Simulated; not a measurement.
# Al(100) / 5.0 Å vacuum / Al(100): how fine must the k-mesh be?, part 2 of 2

A convergence test of the meshes for Al(100) / 5.0 Å vacuum / Al(100).

unnamed code; plane-wave DFT, PBE, PAW files; density and current solved under bias between two reservoirs (Landauer), atoms on ideal sites.

So far. Step 4 (Transmission mesh of span 50 Å): The biased cycles converged, and the potential of a lead differs from one period to the next by at most 52 meV, more than the few hundredths of an eV wanted.

**5. Transmission mesh of span 90 Å**

This rung takes 10×10 points for the density and 32×32 for the transmission; the ladder names a rung by the width, 90 Å, that the transmission's count times the spacing of lattice rows has to reach.

 

The input, input.yaml:

```yaml
crystal:
  lattice:
    - [2.862347037, 0.0, 0.0]
    - [0.0, 2.862347037, 0.0]
    - [0.0, 0.0, 63.52767]
  atoms:
    - { symbol: Al, position: [0.0, 0.0, 0.1101882062] }
    - { symbol: Al, position: [0.5, 0.5, 0.1420481028] }
    - { symbol: Al, position: [0.0, 0.0, 0.1739079995] }
    - { symbol: Al, position: [0.5, 0.5, 0.2057678961] }
    - { symbol: Al, position: [0.0, 0.0, 0.2376277927] }
    - { symbol: Al, position: [0.5, 0.5, 0.2694876894] }
    - { symbol: Al, position: [0.0, 0.0, 0.301347586] }
    - { symbol: Al, position: [0.5, 0.5, 0.3332074827] }
    - { symbol: Al, position: [0.0, 0.0, 0.3650673793] }
    - { symbol: Al, position: [0.5, 0.5, 0.3969272759] }
    - { symbol: Al, position: [0.0, 0.0, 0.4287871726] }
    - { symbol: Al, position: [0.5, 0.5, 0.4606470692] }
    - { symbol: Al, position: [0.5, 0.5, 0.5393529308] }
    - { symbol: Al, position: [0.0, 0.0, 0.5712128274] }
    - { symbol: Al, position: [0.5, 0.5, 0.6030727241] }
    - { symbol: Al, position: [0.0, 0.0, 0.6349326207] }
    - { symbol: Al, position: [0.5, 0.5, 0.6667925173] }
    - { symbol: Al, position: [0.0, 0.0, 0.698652414] }
    - { symbol: Al, position: [0.5, 0.5, 0.7305123106] }
    - { symbol: Al, position: [0.0, 0.0, 0.7623722073] }
    - { symbol: Al, position: [0.5, 0.5, 0.7942321039] }
    - { symbol: Al, position: [0.0, 0.0, 0.8260920005] }
    - { symbol: Al, position: [0.5, 0.5, 0.8579518972] }
    - { symbol: Al, position: [0.0, 0.0, 0.8898117938] }
kpoints:
  mp_grid: { grid: [10, 10, 1] }
hamiltonian:
  xc: pbe
scf:
  occupations: { method: fermi_dirac, width: 0.1 }
  max_iter: 80
output:
  current_voltage:
    leads: [[5, 7], [17, 19]]
    bias: [0.5]
    kmesh: [32, 32]
    de: 0.036
    electrode_ends: [11, 12]
  write_potential: true
  write_density: true
  volumetric_format: npy
```

Launch:

```
> dft run input.yaml --threads 8 --pin off --max-ram 14336MiB --backend cpu --events-out ev --progress --plain --runs-dir out
```

Numbers of over 12 decimals in the logs are rounded to 6 here.

Output:

```text
[...]
Crystal: 24 atoms, lattice volume = 520.484 Å³
Basis set: ecut = 420 eV, 10169 PW (Γ)
Bands: 60, of which v1, the nominal top of the filled ones, is band 36 counted from 1 (35 counted from 0)
Symmetry: 16 space group operations
[...]
k-points: 21 of 100
[...]
SCF iter   1: F=—  HF=-12898.234149 eV  |F-HF|=—  |Δ(HF+E_count)|=         —  Δρ=2.01e-3  dr2=2.37e0  ethr=1.77e-3  ⟨swp⟩=11.3  Hψ=8237  notcnv=0  defer=28
[...]
SCF iter   6: F=-12898.202417 eV  HF=-12898.202417 eV  |F-HF|=6.03e-9  |Δ(HF+E_count)|=   1.92e-7  Δρ=1.73e-6  dr2=3.78e-8  ethr=1.39e-10  ⟨swp⟩=20.4  Hψ=6764  notcnv=0
SCF 1 converged in 6 iterations: F = -12898.202417 eV  dr2 = 3.78e-8
[...]
bias +0 V, iteration  1: dr2 2.09e-2 eV, mean Fermi level 5.1006 eV
bias +0 V, iteration  2: dr2 1.01e-4 eV, mean Fermi level 5.0990 eV
bias +0 V, iteration  3: dr2 7.17e-6 eV, mean Fermi level 5.0984 eV
bias +0 V, iteration  4: dr2 7.31e-7 eV, mean Fermi level 5.0982 eV
bias +0 V, iteration  5: dr2 1.89e-8 eV, mean Fermi level 5.0981 eV
bias +0.5 V, iteration  1: dr2 1.40e2 eV, mean Fermi level 5.0762 eV
bias +0.5 V, iteration  2: dr2 1.94e0 eV, mean Fermi level 5.1002 eV
bias +0.5 V, iteration  3: dr2 2.79e-2 eV, mean Fermi level 5.0994 eV
bias +0.5 V, iteration  4: dr2 3.72e-5 eV, mean Fermi level 5.0999 eV
bias +0.5 V, iteration  5: dr2 1.30e-5 eV, mean Fermi level 5.0997 eV
bias +0.5 V, iteration  6: dr2 2.43e-6 eV, mean Fermi level 5.0997 eV
bias +0.5 V, iteration  7: dr2 2.57e-7 eV, mean Fermi level 5.0997 eV
bias +0.5 V, iteration  8: dr2 2.13e-8 eV, mean Fermi level 5.0997 eV
transmission: 475 of 4743 steps passed
transmission: 956 of 4743 steps passed
[...]
transmission: 4743 of 4743 steps passed
[...]
SCF converged after 6 iterations
Free energy (F): -12898.202417 eV
[...]
Internal energy: -12897.835017 eV  (E = F + TS)
E sigma→0 (E₀):  -12898.018717 eV
Entropy (-TS):   -0.367401 eV (-15.308 meV/atom)
Fermi energy:    5.105733 eV
[...]
--- Band table (eV; the first three rows and the last of 21) ---
  k-point 0: bands = [... 32 lower, 8.1717, 8.5661, 9.0425, 9.5802, 9.8087, 10.3313, 10.3313, 10.4967, ... 20 higher]
  k-point 1: bands = [... 32 lower, 7.8594, 7.8596, 8.0169, 8.0215, 8.2860, 8.2951, 8.3076, 8.5718, ... 20 higher]
  k-point 2: bands = [... 32 lower, 5.5322, 5.5336, 5.9283, 5.9316, 6.4197, 6.4317, 6.4326, 6.6297, ... 20 higher]
  k-point 20: bands = [... 32 lower, 4.0808, 4.0808, 4.0832, 4.0832, 4.3441, 4.3450, 4.3454, 4.3465, ... 20 higher]
--- Current–voltage curve ---
[...]
electrodes : end at 29.26 and 34.26 Å
  density    : 123 bands, filled at a thermal energy of 1.000e-1 eV; current at 300 K
[...]
At 0 V the conductance is 4.0830e-6 S, 4.9835e13 S/m².
```

The job ended after 4.2 min (8 threads of Arm Neoverse V1, shared host; peak memory 3.8 GiB; 27 min of CPU time).

Numbers from this step:

```yaml
free_energy: -12898.2024 eV
energy_at_zero_smearing: -12898.0187 eV
fermi_energy: 5.106 eV
conductance_at_0_v: 4.98e13 S/m²
conductance_at_0_v_per_cell: 0.05270 G₀
current_at_0p5_v: 1.64e-6 A
voltage_drop_at_0p5_v: 0.4808 V
i_v_at_the_lowest_positive_bias_per_cell: 0.04228 G₀
```

Cell area 8.193 Å². The current through one cell, I by bias:

```
bias (V)  current through one cell, I (μA)
   0.000                                 0
   0.500                              1.64
```

Curves for up to five of the biases; the window between the two Fermi levels is ±V/2. Transmission per spin, zone mean against energy, zero at the mean Fermi level; read off at these points:

```
energy (eV)     0 V   0.5 V
     -0.540       -  0.0348
     -0.504       -  0.0337
     -0.468       -  0.0274
     -0.432       -  0.0293
     -0.396       -  0.0313
     -0.360       -  0.0305
     -0.324       -  0.0328
     -0.288  0.0348  0.0322
     -0.252  0.0389  0.0292
     -0.216  0.0470  0.0344
     -0.180  0.0460  0.0485
     -0.144  0.0349  0.0438
     -0.108  0.0370  0.0416
     -0.072  0.0387  0.0368
     -0.036  0.0614  0.0408
      0.000  0.0514  0.0432
      0.036  0.0518  0.0403
      0.072  0.0509  0.0497
      0.108  0.0542  0.0412
      0.144  0.0634  0.0380
      0.180  0.0693  0.0422
      0.216  0.0731  0.0518
      0.252  0.0561  0.0515
      0.288  0.0509  0.0530
      0.324       -  0.0564
      0.360       -  0.0549
      0.396       -  0.0583
      0.432       -  0.0614
      0.468       -  0.0534
      0.504       -  0.0536
      0.540       -  0.0585
```

Open channels of the leads at 0 V, zone mean against energy, zero at the Fermi level:

```
energy (eV)  channels left  channels right
     -0.288           1.56            1.56
     -0.252           1.58            1.58
     -0.216           1.58            1.58
     -0.180           1.57            1.57
     -0.144           1.58            1.58
     -0.108           1.61            1.61
     -0.072           1.62            1.62
     -0.036           1.63            1.63
      0.000           1.66            1.66
      0.036           1.64            1.64
      0.072           1.64            1.64
      0.108           1.68            1.68
      0.144           1.70            1.70
      0.180           1.68            1.68
      0.216           1.68            1.68
      0.252           1.69            1.69
      0.288           1.71            1.71
```

Table of Hartree potential energy less that at 0 V, planar mean, 0.5 V by z:

z (Å), Hartree potential energy less that at 0 V, planar mean, 0.5 V (eV) and a bar from the least value:
```
        0     -0.009 ##############
        2      0.088 ####################
        4      0.184 ##########################
        6      0.250 ##############################
        8      0.251 ##############################
       10      0.250 ##############################
       12      0.250 ##############################
       14      0.248 ##############################
       16      0.247 ##############################
       18      0.245 ##############################
       20      0.242 #############################
       22      0.241 #############################
       24      0.241 #############################
       26      0.239 #############################
       28      0.237 #############################
       30      0.232 #############################
       32     -0.057 ############
       34     -0.227 #
       36     -0.229 #
       38     -0.235 #
       40     -0.238 #
       42     -0.236 #
       44     -0.234 #
       46     -0.240 #
       48     -0.246 
       50     -0.249 
       52     -0.250 
       54     -0.243 
       56     -0.244 
       58     -0.247 
       60     -0.177 ####
       62     -0.082 ##########
```

The conductance at 0 V is 5.0e13 S/m², 13 % under the 5.7e13 S/m² of the last finished run.

**6. The ladder**

This step: plane-wave DFT, PBE, PAW files; density and current solved under bias between two reservoirs (Landauer), atoms on ideal sites; current against the mesh across the current.

Table of current at 0.5 V by span of the transmission's mesh:

```
span of the transmission's mesh (Å)  current at 0.5 V (μA)
                               12.0                   1.05
                               25.0                   1.81
                               50.0                   1.58
                               90.0                   1.64
```

Table of conductance at 0 V by span of the transmission's mesh:

```
span of the transmission's mesh (Å)  conductance at 0 V (S/m²)
                               12.0                     2.9e13
                               25.0                     5.5e13
                               50.0                     5.7e13
                               90.0                     5.0e13
```

**7. Results**

```
current at 0.5 V, least span asked of the mesh across the current 50 Å : 1.579 µA
current at 0.5 V, least span asked of the mesh across the current 90 Å : 1.638 µA
```

Over the ladder the current at 0.5 V spans 72 %. Against the dearest finished run (4.2 min), the cheapest (44 s) is 36 % off in the current and the next-dearest (1.8 min) 3.6 %. The dearest run is a reference, not a converged limit. Both meshes change along the ladder, but the two middle rungs share the density's mesh: between them the current moves by 13 %, the effect of the transmission's mesh alone. On every other k-point the current of the dearest run differs by up to 11 % (at 0.5 V), so the mesh isn't converged. The drop across the junction at 0.5 V runs from 0.460 to 0.488 V, and the leads' misfit from 34 to 84 meV.

[Logs are printed without paths, hosts, clocks, repeated set-up lines and the standing remarks that a program may print on its own settings, such as how far it seeks lower states.]

[Hosts, paths, dates, database ids (printed as entryN), source tags and the programs' standing remarks are cut or masked in the printed files.]
